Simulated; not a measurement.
# Cu(111) / 1 × (1 Rh(111), 1 Cu(111)) / Cu(111): do interface resistances add?, part 2 of 2

Aim: resistance against the number of bilayers, first Cu(111) / 1 × (1 Rh(111), 1 Cu(111)) / Cu(111).

unnamed code; plane-wave DFT, PBE, PAW files; ballistic transport by layer matching (Landauer), zero bias.

So far. Step 3 (With 2 films, bilayers 2): The conductance of the junction is 7.4e14 S/m², 11 % under the 8.3e14 S/m² of the last finished run. Step 4 (With 4 films, k-mesh 17×17×1, bilayers 4): The conductance of the junction is 6.3e14 S/m², 15 % under the 7.4e14 S/m² of the last finished run.

## 5. With 6 films, k-mesh 17×17×1, bilayers 6

The stack now holds 6 films; the k-mesh follows the cell, and the energies span -0.27 to 0.27 eV.

System of this step: Cu(111) / 6 × (1 Rh(111), 1 Cu(111)) / Cu(111). The cell holds 19 atoms: 13 Cu and 6 Rh. Its edges and angles: a = 2.556 Å, b = 2.556 Å, c = 41.740 Å, α = 91.8°, β = 88.2°, γ = 120.0°. It derives from Cu and Rh. Regions: lead, 8 atoms (8 Cu); films, 11 atoms (6 Rh and 5 Cu). The structure is stacked along c, and the current runs across the ab planes.

input.yaml

```yaml
crystal:
  lattice:
    - [2.5561627297, 0.0, 0.0]
    - [-1.2780813649, 2.2137018601, 0.0]
    - [1.2780813649, -0.73790062, 41.713596513]
  atoms:
    - { symbol: Cu, position: [0.9916609998, 0.0083390002, 0.0250170005] }
    - { symbol: Cu, position: [0.3083163328, 0.6916836672, 0.0750510015] }
    - { symbol: Cu, position: [0.6249716658, 0.3750283342, 0.1250850025] }
    - { symbol: Cu, position: [0.9416269988, 0.0583730012, 0.1751190035] }
    - { symbol: Rh, position: [0.2569113879, 0.7430886121, 0.2292658362] }
    - { symbol: Cu, position: [0.572195777, 0.427804223, 0.283412669] }
    - { symbol: Rh, position: [0.8874801661, 0.1125198339, 0.3375595017] }
    - { symbol: Cu, position: [0.2027645552, 0.7972354448, 0.3917063345] }
    - { symbol: Rh, position: [0.5180489443, 0.4819510557, 0.4458531672] }
    - { symbol: Cu, position: [0.8333333333, 0.1666666667, 0.5] }
    - { symbol: Rh, position: [0.1486177224, 0.8513822776, 0.5541468328] }
    - { symbol: Cu, position: [0.4639021115, 0.5360978885, 0.6082936655] }
    - { symbol: Rh, position: [0.7791865006, 0.2208134994, 0.6624404983] }
    - { symbol: Cu, position: [0.0944708897, 0.9055291103, 0.716587331] }
    - { symbol: Rh, position: [0.4097552787, 0.5902447213, 0.7707341638] }
    - { symbol: Cu, position: [0.7250396678, 0.2749603322, 0.8248809965] }
    - { symbol: Cu, position: [0.0416950008, 0.9583049992, 0.8749149975] }
    - { symbol: Cu, position: [0.3583503338, 0.6416496662, 0.9249489985] }
    - { symbol: Cu, position: [0.6750056668, 0.3249943332, 0.9749829995] }
kpoints:
  mp_grid: { grid: [17, 17, 1] }
hamiltonian:
  xc: pbe
scf:
  occupations: { method: fermi_dirac, width: 0.1 }
output:
  transmission:
    leads: [[0, 1]]
    kmesh: [32, 32]
    e_range: [-0.27, 0.27]
    de: 0.036
  write_potential: true
  write_density: true
  volumetric_format: npy
```

Started as:

```sh
$ dft run input.yaml --threads 4 --pin off --max-ram 8192MiB --backend cpu --events-out ev --progress --plain --runs-dir out
```

Elapsed: 3.5 min, on 4 threads of Arm Neoverse V2, shared host; peak memory 3.1 GiB; 13 min of CPU time.

Numbers from this step:

```
free energy                                                                : -124543.2487 eV
energy at zero smearing                                                    : -124542.9857 eV
Fermi energy                                                               : 18.58 eV
step of the lead's potential                                               : 10.1 meV
lead conductance per cell                                                  : 0.7895 G₀
conductance of the junction                                                : 5.95e14 S/m²
junction conductance per cell                                              : 0.4347 G₀
estimated errors of the junction's conductance                             : 0.6, 0.2, 3.8, 14.2, 2.4 % (energy step, band edges, k-mesh, leads' steps, distance from neutral)
area resistance that the stack adds (contact term taken off, spin by spin) : 0.7549 fΩ m²
```

Per spin. Table of transmission, zone mean by energy, zero at the Fermi level:

```
energy (eV)  transmission, zone mean
     -0.270                    0.440
     -0.234                    0.458
     -0.198                    0.488
     -0.162                    0.494
     -0.126                    0.482
     -0.090                    0.468
     -0.054                    0.465
     -0.018                    0.457
      0.018                    0.428
      0.054                    0.385
      0.090                    0.376
      0.126                    0.400
      0.162                    0.402
      0.198                    0.394
      0.234                    0.396
      0.270                    0.397
```

The conductance of the junction is 6.0e14 S/m², 4.9 % under the 6.3e14 S/m² of the last finished run, no more than the error estimates, leads' steps apart, of 2.9 and 3.8 % together. The estimate from the leads' steps, 14 %, is larger still.

## 6. With 8 films, k-mesh 17×17×1, bilayers 8

The stack now holds 8 films; the k-mesh follows the cell, and the energies span -0.27 to 0.27 eV.

System of this step: Cu(111) / 8 × (1 Rh(111), 1 Cu(111)) / Cu(111). The cell holds 23 atoms: 15 Cu and 8 Rh. Cell: a = 2.556 Å, b = 2.556 Å, c = 50.770 Å, α = 88.6°, β = 91.4°, γ = 120.0°. It derives from Cu and Rh. Regions: lead, 8 atoms (8 Cu); films, 15 atoms (8 Rh and 7 Cu). The structure is stacked along c, and the current runs across the ab planes.

input.yaml

```yaml
crystal:
  lattice:
    - [2.5561627297, 0.0, 0.0]
    - [-1.2780813649, 2.2137018601, 0.0]
    - [-1.2780813649, 0.73790062, 50.7482330495]
  atoms:
    - { symbol: Cu, position: [0.0068544197, 0.9931455803, 0.0205632591] }
    - { symbol: Cu, position: [0.3538965924, 0.6461034076, 0.0616897773] }
    - { symbol: Cu, position: [0.7009387651, 0.2990612349, 0.1028162954] }
    - { symbol: Cu, position: [0.0479809379, 0.9520190621, 0.1439428136] }
    - { symbol: Rh, position: [0.3961499873, 0.6038500127, 0.1884499619] }
    - { symbol: Cu, position: [0.7443190367, 0.2556809633, 0.2329571102] }
    - { symbol: Rh, position: [0.0924880862, 0.9075119138, 0.2774642585] }
    - { symbol: Cu, position: [0.4406571356, 0.5593428644, 0.3219714068] }
    - { symbol: Rh, position: [0.788826185, 0.211173815, 0.3664785551] }
    - { symbol: Cu, position: [0.1369952345, 0.8630047655, 0.4109857034] }
    - { symbol: Rh, position: [0.4851642839, 0.5148357161, 0.4554928517] }
    - { symbol: Cu, position: [0.8333333333, 0.1666666667, 0.5] }
    - { symbol: Rh, position: [0.1815023828, 0.8184976172, 0.5445071483] }
    - { symbol: Cu, position: [0.5296714322, 0.4703285678, 0.5890142966] }
    - { symbol: Rh, position: [0.8778404816, 0.1221595184, 0.6335214449] }
    - { symbol: Cu, position: [0.2260095311, 0.7739904689, 0.6780285932] }
    - { symbol: Rh, position: [0.5741785805, 0.4258214195, 0.7225357415] }
    - { symbol: Cu, position: [0.9223476299, 0.0776523701, 0.7670428898] }
    - { symbol: Rh, position: [0.2705166794, 0.7294833206, 0.8115500381] }
    - { symbol: Cu, position: [0.6186857288, 0.3813142712, 0.8560571864] }
    - { symbol: Cu, position: [0.9657279015, 0.0342720985, 0.8971837046] }
    - { symbol: Cu, position: [0.3127700742, 0.6872299258, 0.9383102227] }
    - { symbol: Cu, position: [0.659812247, 0.340187753, 0.9794367409] }
kpoints:
  mp_grid: { grid: [17, 17, 1] }
hamiltonian:
  xc: pbe
scf:
  occupations: { method: fermi_dirac, width: 0.1 }
output:
  transmission:
    leads: [[0, 1]]
    kmesh: [32, 32]
    e_range: [-0.27, 0.27]
    de: 0.036
  write_potential: true
  write_density: true
  volumetric_format: npy
```

Wall time 5.3 min (4 threads); peak memory 4.3 GiB; 20 min of CPU time.

Numbers from this step:

```yaml
free_energy: -150598.8969 eV
energy_at_zero_smearing: -150598.5541 eV
fermi_energy: 18.75 eV
conductance_of_the_junction: 5.64e14 S/m²
junction_conductance_per_cell: 0.4116 G₀
estimated_errors_of_the_junction_s_conductance: 0.7, 1, 3.9, 17.4, 1.4 % (energy step, band edges, k-mesh, leads' steps, distance from neutral)
area_resistance_that_the_stack_adds_contact_term_taken_off_spin_by_spin: 0.8491 fΩ m²
```

Per spin. Table of transmission, zone mean by energy, zero at the Fermi level:

```
energy (eV)  transmission, zone mean
     -0.270                    0.438
     -0.234                    0.456
     -0.198                    0.468
     -0.162                    0.514
     -0.126                    0.488
     -0.090                    0.435
     -0.054                    0.411
     -0.018                    0.420
      0.018                    0.430
      0.054                    0.384
      0.090                    0.382
      0.126                    0.372
      0.162                    0.372
      0.198                    0.379
      0.234                    0.391
      0.270                    0.402
```

The conductance of the junction is 5.6e14 S/m², 5.3 % under the 6.0e14 S/m² of the last finished run, no more than the error estimates, leads' steps apart, of 3.8 and 3.9 % together. The estimate from the leads' steps, 17 %, is larger still.

## 7. The ladder

Times are for 4 threads of Arm Neoverse V2, shared host. The runs compared:

```
no.  bilayers  area resistance that the stack adds (contact term taken off, spin by spin) (fΩ m²)  conductance of the junction (S/m²)     time  memory (GiB)
  1         1                                                                              0.2766                             8.32e14     69 s          0.87
  2         2                                                                              0.4296                             7.38e14  1.9 min           1.9
  3         4                                                                              0.6730                             6.26e14     54 s           1.4
  4         6                                                                              0.7549                             5.95e14  3.5 min           3.1
  5         8                                                                              0.8491                             5.64e14  5.3 min           4.3
```

## 8. With 2 films

The same run once more with an input made wrong on purpose.

This step: plane-wave DFT, PBE, PAW files; ballistic transport by layer matching (Landauer), zero bias; changed: output.transmission.de = 0.5, output.transmission.e_range = [-2, 2], scf.max_iter = 50.

System of this step: Cu(111) / 2 × (1 Rh(111), 1 Cu(111)) / Cu(111). The cell holds 11 atoms: 9 Cu and 2 Rh. Cell: a = 2.556 Å, b = 2.556 Å, c = 23.690 Å, α = 86.9°, β = 93.1°, γ = 120.0°. It derives from Cu and Rh. Regions: lead, 8 atoms (8 Cu); films, 3 atoms (2 Rh and 1 Cu). The structure is stacked along c, and the current runs across the ab planes.

input.yaml

```yaml
crystal:
  lattice:
    - [2.5561627297, 0.0, 0.0]
    - [-1.2780813649, 2.2137018601, 0.0]
    - [-1.2780813649, 0.73790062, 23.6443234402]
  atoms:
    - { symbol: Cu, position: [0.0147117632, 0.9852882368, 0.0441352897] }
    - { symbol: Cu, position: [0.377468623, 0.622531377, 0.1324058691] }
    - { symbol: Cu, position: [0.7402254828, 0.2597745172, 0.2206764484] }
    - { symbol: Cu, position: [0.1029823426, 0.8970176574, 0.3089470278] }
    - { symbol: Rh, position: [0.468157838, 0.531842162, 0.4044735139] }
    - { symbol: Cu, position: [0.8333333333, 0.1666666667, 0.5] }
    - { symbol: Rh, position: [0.1985088287, 0.8014911713, 0.5955264861] }
    - { symbol: Cu, position: [0.5636843241, 0.4363156759, 0.6910529722] }
    - { symbol: Cu, position: [0.9264411839, 0.0735588161, 0.7793235516] }
    - { symbol: Cu, position: [0.2891980436, 0.7108019564, 0.8675941309] }
    - { symbol: Cu, position: [0.6519549034, 0.3480450966, 0.9558647103] }
kpoints:
  mp_grid: { grid: [17, 17, 2] }
hamiltonian:
  xc: pbe
scf:
  occupations: { method: fermi_dirac, width: 0.1 }
  max_iter: 50
output:
  transmission: { leads: [[0, 1]], kmesh: [32, 32], e_range: [-2, 2], de: 0.5 }
  write_potential: true
  write_density: true
  volumetric_format: npy
```

Elapsed: 2 min, on 4 threads; peak memory 1.9 GiB; 7 min of CPU time.

Residual by cycle:

cycle, log10 residual and a bar from the least value:
```
        1        0.8 ##############################
        2        0.4 ############################
        3       -0.3 ##########################
        4       -1.5 #####################
        5       -2.5 #################
        6       -3.2 ###############
        7       -4.0 ############
        8       -5.1 ########
        9       -6.0 ####
       10       -6.4 ###
       11       -7.1
```

The run finished. A setting was moved off its sound value on purpose, so it serves as a test and not as the result.

The fault put into the input: an energy step too wide for a conductance (output.transmission.de = 0.5 and output.transmission.e_range = [-2, 2]).

## 9. What came out

| Item | Value |
| --- | --- |
| area resistance, 1 film | 0.277 fΩ m² |
| area resistance, 2 films | 0.430 fΩ m² |
| area resistance, 4 films | 0.673 fΩ m² |
| area resistance, 6 films | 0.755 fΩ m² |
| area resistance, 8 films | 0.849 fΩ m² |

The stack adds 0.28 fΩ m² with 1 film and 0.85 fΩ m² with 8. From 2 to 8 films it grows by 98 %. The last film adds 0.047 fΩ m², against 0.28 per film at the start: coherent reflections don't add like series resistors. Atoms sit on ideal sites and aren't relaxed. Rh(111) is compressed by 4.9 % in plane to fit Cu(111), at its own atomic volume.

[Logs are printed without paths, hosts, clocks, repeated set-up lines and the standing remarks that a program may print on its own settings, such as how far it seeks lower states.]

[Hosts, paths, dates, database ids (printed as entryN), source tags and the programs' standing remarks are cut or masked in the printed files.]
